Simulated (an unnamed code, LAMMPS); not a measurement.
# Glassy 65SiO2-14BaO-13ZnO-8K2O (mol %) (426 atoms): where an added charge goes, part 2 of 4

Aim: add and remove one electron in glassy 65SiO2-14BaO-13ZnO-8K2O (mol %) (426 atoms), with atoms held and relaxed, and read trapping energy and localisation.

unnamed code; Kohn-Sham DFT, PBE, PAW (set soft_2), plane waves.

The cell: 102 Si, 22 Ba, 20 Zn, 24 K and 258 O. The quench rate of 500 K/ps is orders of magnitude faster than experiment. The network of bonds at the start is that of the classical potential that made the cell. The Brillouin zone is sampled at Γ only, in a cell whose shortest periodic width is 19 Å. The levels lack spin–orbit coupling.

So far. Step 2 (Single point at the start): The r.m.s. force at the start is 0.97 eV/Å. Step 3 (Relaxation): The relaxation was stopped at its limit after 18 steps, 24.1 eV below its start, with a largest force component of 0.24 eV/Å.

### Step 4. Single point at the relaxed geometry

The electronic structure is read at the final geometry, in a run of its own.

Contents of input.yaml:

```yaml
crystal:
  lattice:
    - [18.62864, 0.0, 0.0]
    - [0.0, 18.62864, 0.0]
    - [0.0, 0.0, 18.62864]
  atoms:
    - { symbol: Si, position: [0.08192, 0.16264, 0.50873] }
    - { symbol: Si, position: [0.89471, 0.46908, 0.12366] }
    - { symbol: Si, position: [0.49085, 0.66579, 0.3296] }
    - { symbol: Si, position: [0.51595, 0.72193, 0.80203] }
    - { symbol: Si, position: [0.4562, 0.54475, 0.96128] }
    - { symbol: Si, position: [0.87623, 0.04495, 0.22324] }
    [... 414 atom lines left out ...]
    - { symbol: O, position: [0.40149, 0.88501, 0.37167] }
    - { symbol: O, position: [0.75839, 0.74013, 0.15109] }
    - { symbol: O, position: [0.46092, 0.84401, 0.13667] }
    - { symbol: O, position: [0.53002, 0.39437, 0.17411] }
    - { symbol: O, position: [0.7415, 0.62435, 0.41453] }
    - { symbol: O, position: [0.36378, 0.58541, 0.19126] }
kpoints:
  mp_grid: { grid: [1, 1, 1] }
hamiltonian:
  xc: pbe
scf:
  occupations: { method: fixed }
output:
  forces: true
  stress: true
  populations: true
  dos:
    method: { smearing: { sigma: 0.08 } }
    de: 0.1
    projected: { site_lists: { Ba: [Ba], K: [K], O: [O], Si: [Si], Zn: [Zn] } }
  eigenvalues: true
  write_density: true
  write_potential: true
  volumetric_format: npy
```

On the command line:

```
> dft run input.yaml --threads 9 --pin off --max-ram 76800MiB --backend cuda --events-out ev --progress --plain --runs-dir out
```

Numbers of over 12 decimals in the logs are rounded to 6 here.

The program printed:

```text
[...]
GPU FFT provider: cuFFT
GPU libraries: cuBLAS 13.8.2, cuFFT 12.4.0, cuSOLVER 12.3.4
Crystal: 426 atoms, lattice volume = 6464.627 Å³
Basis set: ecut = 420 eV, 126419 PW (Γ), exchange–correlation on 250×250×250 points (8 copies of the dense FFT grid, shifted against one another)
Bands: 1742, of which v1, the nominal top of the filled ones, is band 1316 counted from 1 (1315 counted from 0)
Symmetry: 1 space group operations
[...]
k-points: 1
[...]
GPU buffer pool allocated for 1953125 grid points (all kernels)
[...]
SCF iter   1: F=—  HF=-445878.817962 eV  |F-HF|=—  |Δ(HF+E_count)|=         —  Δρ=1.81e-3  dr2=3.03e-1  ethr=1.77e-3  ⟨swp⟩=4.0  Hψ=6591  notcnv=0  defer=419
[...]
SCF iter  11: F=-445878.843810 eV  HF=-445878.843810 eV  |F-HF|=2.44e-9  |Δ(HF+E_count)|=   7.22e-9  Δρ=7.07e-7  dr2=3.74e-8  ethr=3.80e-12  ⟨swp⟩=25.0  Hψ=17558  notcnv=0
SCF 1 converged in 11 iterations: F = -445878.843810 eV  dr2 = 3.74e-8
[...]
WARN: The input density's exchange-correlation potential varies sharply where the density is thin. Do not read a vacuum level from v_tot or v_xc, or from such a field of the output density. On a cell that repeats whose density bears no net charge and no dipole along the vacuum's axis use v_es (v_loc + v_h of the components); [...]
SCF converged after 11 iterations
Free energy (F): -445878.843810 eV
[...]
Internal energy: -445878.843810 eV  (E = F + TS)
E sigma→0 (E₀):  -445878.843810 eV
Fermi energy:    4.512151 eV
[...]
--- Forces (eV/Å), atoms counted from 1 ---
  atom   1  Si     0.01260895    -0.02329450     0.02414911
  atom   2  Si    -0.01453133     0.03127447     0.00030811
  atom   3  Si    -0.01730392    -0.04175742     0.03405809
  atom   4  Si    -0.00011259    -0.01324942     0.00135367
  atom   5  Si     0.01717085    -0.00432586     0.00564183
  atom   6  Si    -0.00175626    -0.00842924     0.01995399
  atom   7  Si     0.01950178     0.00275160     0.01677455
  atom   8  Si     0.02606735    -0.00793024     0.03956849
  atom   9  Si     0.00775475    -0.02289236    -0.00682131
  atom  10  Si    -0.00355138    -0.00867013    -0.01152703
  atom  11  Si     0.02130942     0.00782061    -0.01596277
  atom  12  Si     0.06153320     0.03251028    -0.03982575
  atom  13  Si     0.03747214     0.08171459     0.10820158
  atom  14  Si     0.02227550    -0.00705489     0.01758088
[...]
atom 425  O      0.00556398    -0.01016203     0.01346863
  atom 426  O     -0.03532002     0.00240018    -0.01433770
  max |Σ_I F_I| component: 5.20e-5 eV/Å
--- Stress (GPa, compression-positive) ---
        1.081933       0.070315      -0.114936
        0.070316       0.784799       0.218899
       -0.114936       0.218899       0.622364
  P = ⅓ Tr σ = 0.8297 GPa (8.297 kbar)
--- Band table (eV) ---
[...]
--- Löwdin populations: 426 sites ---
  site symbol       q [e]
     0     Si      2.3119
     1     Si      2.2945
     2     Si      2.2986
[...]
425      O      6.7818
  spilling = 0.012390 (of n_electrons = 2632.000000)
```

Elapsed: 16 s, on 1 × NVIDIA H100 80GB HBM3 with 9 threads of AMD EPYC 7R13 (Zen 3), shared host; peak memory 3.2 GiB.

That memory is the host's; the program planned 25.8 GiB on the GPU.

The program notes that the exchange-correlation potential is rough where the density is thin.

Read from the output:

```
free energy                                      : -445878.8438 eV
free energy per atom                             : -1046.6640 eV/atom
SCF cycles                                       : 11
pressure                                         : 0.8297 GPa
r.m.s. force component                           : 0.02712 eV/Å
longest force                                    : 0.365 eV/Å
Fermi energy                                     : 4.512 eV
gap (highest filled to lowest empty level) : 3.045 eV
spilling of the projection                       : 0.01239
```

Neighbours are counted within 2.12 Å (O-Si), 3.43 Å (O-K), 3.33 Å (O-Ba), 2.50 Å (O-Zn), the cutoffs taken from the relaxation.

Length of the force by element and coordination:

```
element  coordination  atoms  mean length of the force (eV/Å)  spread   least    most
     Ba           all     22                           0.0633  0.0749  0.0092   0.365
     Ba             5      2                           0.0289  0.0196  0.0092  0.0485
     Ba             6      5                           0.0347  0.0154  0.0124  0.0607
     Ba             7     12                           0.0794  0.0937  0.0121   0.365
     Ba             8      2                           0.0377  0.0164  0.0214  0.0541
     Ba             9      1                            0.132       0   0.132   0.132
      K           all     24                           0.0289  0.0556  0.0024   0.285
      K             3      1                           0.0145       0  0.0145  0.0145
      K             4      3                           0.0203  0.0075  0.0099  0.0271
      K             5      2                           0.0188  0.0092  0.0096   0.028
      K             6      7                           0.0114  0.0069  0.0024  0.0215
      K             7      5                           0.0722   0.109  0.0035   0.285
      K             8      4                           0.0291  0.0208  0.0079  0.0558
      K             9      2                           0.0113  0.0044  0.0069  0.0157
      O           all    258                            0.026  0.0242  0.0021   0.207
      O             2     67                           0.0303   0.029  0.0045   0.181
      O             3    119                           0.0224  0.0167  0.0021  0.0877
      O             4     63                           0.0274  0.0292  0.0039   0.207
      O             5      8                            0.032  0.0248  0.0045  0.0872
      O             6      1                            0.018       0   0.018   0.018
     Si           all    102                           0.0396  0.0267  0.0103   0.141
     Si             4    100                           0.0397  0.0269  0.0103   0.141
     Si             5      2                           0.0347  0.0102  0.0245  0.0449
     Zn           all     20                           0.0442  0.0426  0.0052   0.191
     Zn             3      3                           0.0347  0.0118  0.0181  0.0443
     Zn             4     16                           0.0434   0.046  0.0052   0.191
     Zn             5      1                           0.0867       0  0.0867  0.0867
```

Löwdin charges by element and coordination (they lack the spilled electrons, 0.077 e an atom on average):

```csv
element,coordination,atoms,mean charge (e),spread,least,most
Ba,all,22,1.86,0.0132,1.83,1.89
Ba,5,2,1.87,0.0169,1.85,1.89
Ba,6,5,1.85,0.006,1.84,1.86
Ba,7,12,1.85,0.0114,1.84,1.88
Ba,8,2,1.86,0.0168,1.84,1.87
Ba,9,1,1.83,0,1.83,1.83
K,all,24,0.846,0.0166,0.818,0.880
K,3,1,0.861,0,0.861,0.861
K,4,3,0.859,0.0163,0.841,0.880
K,5,2,0.855,0.0154,0.839,0.870
K,6,7,0.840,0.015,0.819,0.866
K,7,5,0.838,0.0179,0.818,0.866
K,8,4,0.856,0.0078,0.848,0.868
K,9,2,0.840,0.0023,0.837,0.842
O,all,258,-0.888,0.0973,-1.23,-0.770
O,2,67,-0.810,0.0512,-0.975,-0.770
O,3,119,-0.878,0.0848,-1.04,-0.782
O,4,63,-0.971,0.072,-1.05,-0.810
O,5,8,-1.02,0.102,-1.23,-0.836
O,6,1,-1.04,0,-1.04,-1.04
Si,all,102,1.68,0.0619,1.45,1.78
Si,4,100,1.68,0.0624,1.45,1.78
Si,5,2,1.70,0.0114,1.68,1.71
Zn,all,20,1.48,0.0134,1.46,1.51
Zn,3,3,1.47,0.004,1.46,1.47
Zn,4,16,1.49,0.0091,1.47,1.51
Zn,5,1,1.46,0,1.46,1.46
```

Density of states as counts of states in windows of 1 eV (from the Fermi level), total and the larger projections:

```csv
from (eV),to (eV),total,O p,Si p,Zn d,Ba p,K p
-14,-13,0.0,0.0,0.0,0.0,0.0,0.0
-13,-12,84.0,1.0,0.3,0.0,4.1,78.1
-12,-11,128.4,3.9,0.6,0.0,59.9,62.5
-11,-10,76.7,11.7,0.9,0.0,58.6,0.4
-10,-9,42.7,27.8,2.5,0.1,0.7,0.1
-9,-8,62.2,42.1,5.5,0.4,0.4,0.1
-8,-7,72.1,51.4,10.2,1.1,0.3,0.1
-7,-6,139.8,96.3,21.6,14.4,0.3,0.1
-6,-5,183.3,78.4,10.8,85.1,0.4,0.1
-5,-4,267.1,169.4,16.6,60.7,1.0,0.3
-4,-3,274.9,229.7,12.0,14.8,1.1,0.3
-3,-2,302.7,270.6,7.6,9.6,1.1,0.3
-2,-1,271.4,246.3,5.3,9.0,1.2,0.3
-1,0,116.4,107.3,1.9,3.2,0.4,0.2
0,1,2.2,2.1,0.0,0.0,0.0,0.0
1,2,0.0,0.0,0.0,0.0,0.0,0.0
2,3,0.2,0.0,0.0,0.0,0.0,0.0
3,4,13.8,1.3,0.4,0.1,0.0,0.0
4,5,47.4,4.2,3.3,0.1,0.1,0.1
```

The curve was stored every 0.100 eV, coarse against its broadening of 0.08 eV, so these counts are rough.

With fixed occupations the program's Fermi level is the highest filled level; weight inside the gap is the broadening of levels at its edges.

Between -26 and -14 eV lie 548 more states.

The levels nearest the highest filled one (over half full), pooled over k-points and spins:

```csv
level less the highest filled one (eV),occupation
-0.347,2
-0.227,2
-0.146,2
-0.131,2
-0.0637,2
0,2
3.05,0
3.43,0
3.58,0
3.60,0
3.68,0
3.77,0
```

Valence density in the ac plane at fractional y = 0.052, with atoms of Si and Ba and Zn and K and O within 0.2 Å of it. It is the smooth field of the valence electrons, not physical close to the nuclei.

Values in units of 1e0 e/Å³, 13 rows by 16 columns, each cell a mean:
```
0.0 0.0 0.0 0.0 1.4 1.1 0.1 0.1 0.2 0.0 0.0 0.0 0.2 0.9 1.4 0.1
1.1 0.2 0.2 0.0 0.1 0.1 0.0 0.0 0.1 0.0 0.1 0.1 0.6 0.1 0.1 2.5
0.2 0.0 0.0 0.0 0.0 0.2 0.3 0.0 0.2 0.3 0.3 0.2 0.3 0.0 0.0 0.3
0.2 0.2 0.1 0.1 0.1 0.6 0.8 0.1 0.7 1.7 0.1 0.2 0.5 0.2 0.0 0.0
1.0 1.2 0.1 0.1 0.1 0.3 0.3 0.3 0.1 0.1 0.0 0.0 0.8 0.6 0.2 0.1
0.1 0.1 0.1 0.2 0.1 0.1 0.1 0.1 0.0 0.0 0.0 0.0 0.0 0.0 0.5 0.6
0.3 0.1 0.5 0.5 3.1 0.3 0.1 1.4 0.2 0.0 0.0 0.0 0.0 0.0 0.1 6.4
2.4 0.1 0.1 0.1 0.3 0.8 0.7 0.1 0.1 0.0 0.0 0.0 0.0 0.0 0.1 1.0
0.2 0.2 0.2 0.1 0.1 0.7 0.6 0.1 1.8 0.9 0.1 0.1 0.0 0.1 0.7 1.0
0.1 0.5 0.2 0.0 0.0 0.1 1.7 0.5 0.7 0.4 1.1 0.9 0.8 0.7 1.3 1.4
0.1 2.2 0.6 0.1 0.0 0.0 0.6 0.4 0.5 0.1 0.1 0.2 0.1 0.2 0.2 0.1
0.5 0.1 0.0 0.0 0.0 0.0 2.1 1.5 0.1 0.0 0.1 0.1 0.0 0.0 0.1 0.8
0.3 0.0 0.0 0.0 0.1 0.1 0.2 2.5 4.2 0.1 0.0 0.0 0.1 0.4 0.6 0.6
```
Columns run along a (18.6 Å), rows up along c (18.6 Å). Atoms in or near the plane, at fractional coordinates: Si at (0.88, 0.22), Si at (0.38, 0.67), Si at (0.46, 0.18), Ba at (0.36, 0.38), Zn at (0.50, 0.02), Zn at (0.97, 0.51), K at (0.54, 0.31), O at (0.00, 0.41), O at (0.42, 0.10), O at (0.93, 0.29), O at (0.28, 0.48), O at (0.98, 0.87).

Electrostatic potential energy in the ac plane at fractional y = 0.052, with atoms of Si and Ba and Zn and K and O within 0.2 Å of it. With pseudopotentials it is smooth inside the atoms' cores, unlike the true potential.

Values in eV, 13 rows by 16 columns, each cell a mean:
```
  8   8   7   8  -5  -3   9   6   5  11  11  10   5  -6  -2  10
 -2   8   8   8   9   9  10  11  10  10  10   9   5   9  10 -11
  8   9   8   6   8   9   8  10   5   1   7   2  -1   9  10   6
  5   4   8   7   7  -2  -8   9   2  -9   8   2  -3   8  10   9
 -9 -11   8   9   9  -7 -18   7  10   9  10  10   4   5   8   9
  5   7   7   4  10  10   9   9  10   9  10  10  10  10   5  -2
 -1   9  -6 -22 -18   8   9  -3   8   7   8   9   9   9   4 -23
-12   9   7   7   6 -16 -14   7   7   6   7   8   9  10   8  -3
  7   2   4  10   8 -12 -10   5 -17  -6   8   8   9  10   2  -4
 10   3   5   9  10  10  -6   3  -3   3  -1  -7   0  -7 -19  -3
  9 -11   3   9   8   9   1 -26  -1   9   7   4   8  -3 -10   6
 -6   8   9   9   8   9  -9 -10   7   9   8   9  10  10   5 -17
 -3   7   8   9  10   9   9 -11 -15  10  11  10   9   6   2 -10
```
Columns run along a (18.6 Å; values clipped at the 3rd and 97th percentile), rows up along c (18.6 Å). Atoms in or near the plane, at fractional coordinates: Si at (0.88, 0.22), Si at (0.38, 0.67), Si at (0.46, 0.18), Ba at (0.36, 0.38), Zn at (0.50, 0.02), Zn at (0.97, 0.51), K at (0.54, 0.31), O at (0.00, 0.41), O at (0.42, 0.10), O at (0.93, 0.29), O at (0.28, 0.48), O at (0.98, 0.87).

Between filled and empty levels lie 3.05 eV (at Γ alone); a semilocal functional tends to put such gaps too low. In a disordered cell it changes from sample to sample, and tail or defect levels can set it. Mean Löwdin charges: Ba +1.86, K +0.85, O -0.89, Si +1.68, Zn +1.48 e (they miss 1.2 % of the electrons, so they add up to more than the cell's charge).

### Step 5. An extra electron, atoms held

The electron count changes by one with the atoms held: a vertical process, on a uniform background, with spin and a narrow Fermi–Dirac smearing. Its energy against the neutral cell hangs on the program's zero of potential.

Contents of input.yaml:

```yaml
crystal:
  lattice:
    - [18.62864, 0.0, 0.0]
    - [0.0, 18.62864, 0.0]
    - [0.0, 0.0, 18.62864]
  atoms:
    [... the 426 atom lines of step 4 ...]
total_charge: -1
kpoints:
  mp_grid: { grid: [1, 1, 1] }
hamiltonian:
  xc: pbe
scf:
  occupations: { method: fermi_dirac, width: 0.01 }
  lower_state_search: "off"
output:
  forces: true
  stress: true
  populations: true
  dos:
    method: { smearing: { sigma: 0.1 } }
    de: 0.1
    projected: { site_lists: { Ba: [Ba], K: [K], O: [O], Si: [Si], Zn: [Zn] } }
  eigenvalues: true
  write_density: true
  write_potential: true
  volumetric_format: npy
magnetization:
  spin_polarized: true
  initial_magnetization: 1
```

The program printed:

```text
[...]
GPU FFT provider: cuFFT
GPU libraries: cuBLAS 13.8.2, cuFFT 12.4.0, cuSOLVER 12.3.4
Crystal: 426 atoms, lattice volume = 6464.627 Å³
Basis set: ecut = 420 eV, 126419 PW (Γ), exchange–correlation on 250×250×250 points (8 copies of the dense FFT grid, shifted against one another)
Bands: 1743, of which v1, the nominal top of the filled ones, is band 1317 counted from 1 (1316 counted from 0)
Symmetry: 1 space group operations
[...]
k-points: 1
[...]
Starting moments: Σ|m| = 1 μB on 426 of 426 sites
[...]
GPU buffer pool allocated for 1953125 grid points (all kernels)
[...]
SCF iter   1: F=—  HF=-446062.136680 eV  |F-HF|=—  |Δ(HF+E_count)|=         —  Δρ=4.27e-2 (↑4.26e-2 ↓4.27e-2)  dr2=5.80e2  dr2_m=6.87e-2  M=1.000 μB ∫|m|=1.029 μB  β_m=1.00  ethr=3.10e-3  ⟨swp⟩=8.0  Hψ=16652  notcnv=0  defer=670
[...]
spin=Collinear: Resta preconditioning applied to the charge; magnetization (m = ρ↑ − ρ↓) channel mixes plain (no charge-response kernel on spin).
SCF iter   2: F=—  HF=-445942.457540 eV  |F-HF|=—  |Δ(HF+E_count)|=         —  Δρ=2.40e-2 (↑2.39e-2 ↓2.40e-2)  dr2=2.22e2  dr2_m=3.08e-2  M=0.249 μB ∫|m|=0.377 μB  β_m=0.30  ethr=3.10e-3  ⟨swp⟩=3.0  Hψ=6405  notcnv=0  defer=836
[...]
spin=Collinear: Kerker preconditioning applied to the charge; magnetization (m = ρ↑ − ρ↓) channel mixes plain (no charge-response kernel on spin).
SCF iter   3: F=—  HF=-445918.353866 eV  |F-HF|=—  |Δ(HF+E_count)|=    2.41e1  Δρ=1.76e-2 (↑1.76e-2 ↓1.76e-2)  dr2=1.45e2  dr2_m=1.63e-2  M=0.241 μB ∫|m|=0.657 μB  β_m=0.30  ethr=3.10e-3  ⟨swp⟩=2.5  Hψ=4359  notcnv=0  defer=837
SCF iter   4: F=—  HF=-445887.313708 eV  |F-HF|=—  |Δ(HF+E_count)|=    3.10e1  Δρ=7.93e-3 (↑7.89e-3 ↓7.93e-3)  dr2=5.09e1  dr2_m=7.50e-3  M=0.262 μB ∫|m|=0.342 μB  β_m=0.30  ethr=3.10e-3  ⟨swp⟩=4.0  Hψ=9332  notcnv=0  defer=838
[...]
SCF iter   8: F=—  HF=-445872.137140 eV  |F-HF|=—  |Δ(HF+E_count)|=   8.96e-2  Δρ=2.07e-3 (↑2.07e-3 ↓2.07e-3)  dr2=4.03e0  dr2_m=5.47e-4  M=0.130 μB ∫|m|=0.154 μB  β_m=0.30  ethr=1.90e-4  ⟨swp⟩=4.0  Hψ=4026  notcnv=0  defer=840
[...]
spin-set hold released at iteration 8 (site moments contracting): the magnetisation degrees of freedom join the quasi-Newton model from the next iteration; the mixer history was flushed
SCF iter   9: F=—  HF=-445872.154543 eV  |F-HF|=—  |Δ(HF+E_count)|=   1.74e-2  Δρ=1.59e-3 (↑1.59e-3 ↓1.59e-3)  dr2=3.56e0  dr2_m=3.01e-4  M=0.107 μB ∫|m|=0.126 μB  β_m=0.58  ethr=1.53e-4  ⟨swp⟩=2.0  Hψ=2657  notcnv=0  defer=840
SCF iter  10: F=—  HF=-445872.015913 eV  |F-HF|=—  |Δ(HF+E_count)|=   1.39e-1  Δρ=6.94e-4 (↑6.94e-4 ↓6.93e-4)  dr2=2.13e0  dr2_m=6.17e-6  M=0.028 μB ∫|m|=0.034 μB  β_m=0.70  ethr=1.35e-4  ⟨swp⟩=5.0  Hψ=2678  notcnv=0  defer=840
[...]
SCF iter  39: F=—  HF=-445871.289148 eV  |F-HF|=—  |Δ(HF+E_count)|=   3.19e-8  Δρ=2.14e-7 (↑2.14e-7 ↓2.14e-7)  dr2=1.03e-7  dr2_m=3.48e-12  M=0.000 μB ∫|m|=0.000 μB  β_m=0.72  ethr=7.19e-12  ⟨swp⟩=2.0  Hψ=4208  notcnv=0  defer=840
SCF iter  40: F=-445871.289148 eV  HF=-445871.289148 eV  |F-HF|=5.45e-8  |Δ(HF+E_count)|=   1.04e-8  Δρ=1.50e-7 (↑1.50e-7 ↓1.50e-7)  dr2=6.15e-8  dr2_m=1.30e-12  M=0.000 μB ∫|m|=0.000 μB  ethr=3.80e-12  ⟨swp⟩=27.0  Hψ=32901  notcnv=0
WARN: the starting moments were not kept: the SCF closed with an absolute magnetisation of 1.6e-6 μB, where they sum to 1 μB in size (426 sites). That is at most 0.1 of that sum. Measured as dr2_m measures the in/out step, that magnetisation stands 5.6e-15 eV from none, [...]
SCF 1 converged in 40 iterations: F = -445871.289148 eV  dr2 = 6.15e-8
[...]
SCF converged after 40 iterations
Magnetization: 0.0000 μB (1316.5000 up, 1316.5000 down)
Absolute magnetization: 0.0000 μB (∫|ρ↑−ρ↓|, with the PAW one-centre terms)
[...]
Per-site moments (μB) at R_I (Å): [(-8.828893083714593e-11, 0.664769), (-2.8206731015108423e-10, 0.663490), (4.736402032343059e-10, 0.658888), (-4.980677453346988e-10, 0.668160), (1.3040604753724093e-10, [...]
Free energy (F): -445871.289148 eV
[...]
Internal energy: -445871.275285 eV  (E = F + TS)
E sigma→0 (E₀):  -445871.282217 eV
Entropy (-TS):   -0.013863 eV (-0.033 meV/atom)
Fermi energy:    7.575940 eV
[...]
Σ components = -445871.289148   (vs F -445871.289148, Δ=0.00e0)
--- Forces (eV/Å), atoms counted from 1 ---
  atom   1  Si    -0.07264920    -0.06733102     0.06447317
  atom   2  Si    -0.07240067    -0.00030435     0.00089853
  atom   3  Si    -0.03527186    -0.01144095     0.07742014
  atom   4  Si    -0.00685802    -0.05007434    -0.02941910
[...]
atom 426  O     -0.04281219     0.00089102    -0.03344305
  max |Σ_I F_I| component: 6.64e-5 eV/Å
--- Stress (GPa, compression-positive) ---
        1.115203       0.063536      -0.119775
        0.063537       0.816001       0.212964
       -0.119775       0.212964       0.664463
  P = ⅓ Tr σ = 0.8652 GPa (8.652 kbar)
--- Band table (eV) ---
[...]
--- Löwdin populations: 426 sites ---
  site symbol       q [e]    m [muB]
     0     Si      2.3138    -0.0000
     1     Si      2.2968    -0.0000
     2     Si      2.3006     0.0000
[...]
425      O      6.7819     0.0000
  spilling = 0.012407 (of n_electrons = 2633.000000)
```

Run time: 39 s. Hardware: 1 × NVIDIA H100 80GB HBM3 with 9 threads; peak memory 3.2 GiB.

That memory is the host's; the program planned 43.5 GiB on the GPU.

The program notes that starting moments were not kept.

An extra electron, atoms held: the energy stands 7.55 eV above that of the reference. An odd electron should give 1 μB; this run ended with the carrier shared between both spins.

The levels nearest the highest filled one (over half full), pooled over k-points and spins:

```
level less the highest filled one (eV)  occupation
                                 -3.09           1
                                 -3.09           1
                                     0         0.5
                                     0         0.5
                                 0.419           0
                                 0.419           0
                                 0.531           0
                                 0.531           0
```

[end of part 2 of 4]

[Logs are printed without paths, hosts, clocks, repeated set-up lines and the standing remarks that a program may print on its own settings, such as how far it seeks lower states.]

[Hosts, paths, dates, database ids (printed as entryN), source tags and the programs' standing remarks are cut or masked in the printed files.]
